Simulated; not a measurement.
# BAs monolayer: modes against uniaxial strain along a, the zigzag direction, with the width clamped, part 3 of 3

Aim: how do the optical modes of BAs monolayer shift and split under this strain?

DFT PBE, scalar-relativistic, plane waves, PAW; PAW set soft_1.

So far, highest optical mode at the zone centre (no LO-TO term) (cm⁻¹): step 4 (zone-centre response at rest) 805; step 6 (strain 5 %) 752.

## 7. Relaxation of a member: uniaxial strain of -3 % along a, the zigzag direction, with the width clamped (continued)

Relaxation path:

```
step  energy less that of the first step (eV)  largest force component (eV/Å)
   1                                   0.0000                          0.1436
   2                                  -0.0003                          0.0670
   3                                  -0.0004                          0.0014
   4                                  -0.0004                          0.0014
   5                                  -0.0004                          0.0000
```

Forces are held to the 4 operations that the run works with; a distortion that breaks them can't arise in this run.

Numbers from this step:

| Item | Value |
| --- | --- |
| gap on the k-mesh | 0.7361 eV |
| area per atom | 4.811 Å² |

The largest force component left is 0.021 meV/Å.

## 8. Modes of this member: uniaxial strain of -3 % along a, the zigzag direction, with the width clamped

The zone-centre modes follow for uniaxial strain of -3 % along a, the zigzag direction, with the width clamped.

input.yaml reads:

```yaml
crystal:
  lattice:
    - [3.2829342712, 0.0, 0.0]
    - [-1.6414671356, 2.9310355441, 0.0]
    - [0.0, 0.0, 23.8]
  atoms:
    - { symbol: B, position: [0.3347266725, 0.6694533449, 0.4201680672] }
    - { symbol: As, position: [0.6652733275, 0.3305466551, 0.4201680672] }
  periodic: [true, true, false]
kpoints:
  mp_grid: { grid: [9, 9, 1] }
hamiltonian:
  xc: pbe
  pseudopotentials: { kind: paw, paw: { folder: soft_1 } }
scf:
  occupations: { method: fixed }
output:
  eigenvalues: true
phonons:
  method: dfpt
```

Started as:

```sh
dft run input.yaml --threads 4 --pin off --max-ram 16384MiB --backend cpu --events-out ev --progress --plain --runs-dir out
```

Numbers of over 12 decimals in the logs are rounded to 6 here.

The log of the run:

```text
[...]
Crystal: 2 atoms, lattice volume = 229.013 Å³
Basis set: ecut = 420 eV, 4519 PW (Γ), exchange–correlation on 48×48×320 points (8 copies of the dense FFT grid, shifted against one another)
Bands: 13, of which v1, the nominal top of the filled ones, is band 9 counted from 1 (8 counted from 0)
Symmetry: 4 space group operations
[...]
k-point 24: bands = [... 5 lower, -16.8728, -11.7345, -9.6852, -6.6080, -2.0496, 0.4300, 1.3346, 1.9924]
  ° read free of the cell's end (the report's vacuum.weakly_bound_levels)
[...]
ASR residual: 8.577e-5 → 0.000e0 eV/Å²; symmetrization residual: 2.487e-6 eV/Å²
[...]
ASR residual per site (eV/Å²): 6.51e-5 8.58e-5
  Γ frequencies (cm⁻¹): 0.00 0.00 0.00 170.41 847.53 858.82
[...]
[key lines of the parts left out:]
SCF converged after 9 iterations
Free energy (F): -5011.311398 eV
Fermi energy:    -4.841075 eV
```

Elapsed: 11 s, on 4 threads of Arm Neoverse V2, shared host; peak memory 0.69 GiB.

This step gave:

| Quantity | Value |
| --- | --- |
| sum-rule residual before enforcement | 8.58e-5 eV/Å² |
| highest optical mode at the zone centre (no LO-TO term) | 858.8 cm⁻¹ |
| lowest optical zone-centre mode | 170.4 cm⁻¹ |

Without the LO-TO term. Patterns of degenerate modes are one choice out of their space. Modes at Γ, with each element's share of the kinetic energy:

```
mode  frequency (cm⁻¹)  symmetry  B %  As %
   1               0.0  acoustic   13    87
   2               0.0  acoustic   13    87
   3               0.0  acoustic   13    87
   4             170.4        B1   87    13
   5             847.5        A1   87    13
   6             858.8        B2   87    13
```

The lowest optical mode is real, 170 cm⁻¹, and the highest lies at 858.8 cm⁻¹.

Between step 4 and this run (strain -3 %) the value for the highest optical mode at the zone centre (no LO-TO term) moves from 805 cm⁻¹ to 859 cm⁻¹ (+7 %).

## 9. The series together

The members are set side by side, also those not shown above.

Energies are extrapolated to zero smearing, and E0 is that at rest; the cell is clamped and the atoms are relaxed. State of the crystal along the series:

```
strain (%)  E - E0 (meV/atom)  gap on mesh (eV)
        -3              18.46            0.7361
        -2              8.058            0.7401
        -1              1.976            0.7464
         0                  0            0.7552
         1              1.907            0.7665
         2              7.483            0.7804
         3              16.51            0.7968
         4               28.8            0.8158
         5              44.12            0.8373
```

Optical modes are counted from below at rest and tracked from member to member by their patterns, and modes that stay within 0.3 cm⁻¹ of each other stand once; labels, where given, are those at rest, then, where named, those of the strained cell; the cell is clamped and the atoms are relaxed. Optical modes along the series:

```
strain (%)  optical mode 1 A2'' (cm⁻¹)  optical mode 2 E' single part (cm⁻¹)  optical mode 3 E' to A1 single part (cm⁻¹)
        -3                       170.4                                 858.8                                       847.5
        -2                       176.5                                 841.5                                       832.6
        -1                       181.6                                 823.6                                       818.5
         0                       185.8                                 805.4                                       805.4
         1                         189                                 786.8                                       793.2
         2                       191.4                                 767.9                                       781.8
         3                       192.9                                 748.7                                       771.2
         4                       193.6                                 729.2                                       761.3
         5                       193.5                                 709.6                                       752.2
```

Value and slope at zero strain of a cubic (a lower polynomial where under five rows exist) through the rows within 2 % of rest. Slopes at rest:

```
                               mode  frequency (cm⁻¹)  shift per percent of strain (cm⁻¹)
                optical mode 1 A2''             185.8                                3.69
      optical mode 2 E' single part             805.4                              -18.42
optical mode 3 E' to A1 single part             805.4                              -12.67
```

## 10. Results

| Quantity | Value |
| --- | --- |
| members | 9 |
| highest optical mode at the zone centre (no LO-TO term), at rest | 805.4 cm⁻¹ |
| optical mode 1 A2'', shift per percent | 3.69 cm⁻¹ |
| optical mode 2 E' single part, shift per percent | -18.42 cm⁻¹ |
| optical mode 3 E' to A1 single part, shift per percent | -12.67 cm⁻¹ |

The strain lowers the symmetry: the level at 805.4 cm⁻¹ splits, into 709.6 and 752.2 cm⁻¹ at +5 %. Within 2 % of rest optical mode 1 A2'' bends away from a straight line, so a single slope holds only near rest. The fastest shift in the table of slopes is -18.4 cm⁻¹ for each percent (optical mode 2 E' single part). The width is clamped, so the contraction across the strain that a free sheet shows is left out. These are harmonic frequencies at zero temperature: anharmonic shifts, linewidths and thermal expansion are left out. The starting cell was built on a prototype and not taken from a measurement. Only the zone centre was solved, so an instability at another wavevector cannot show here. In a sheet the LO-TO splitting vanishes at the zone centre, so no such term is missing here.

[Logs are printed without paths, hosts, clocks, repeated set-up lines and the standing remarks that a program may print on its own settings, such as how far it seeks lower states.]

[Hosts, paths, dates, database ids (printed as entryN), source tags and the programs' standing remarks are cut or masked in the printed files.]
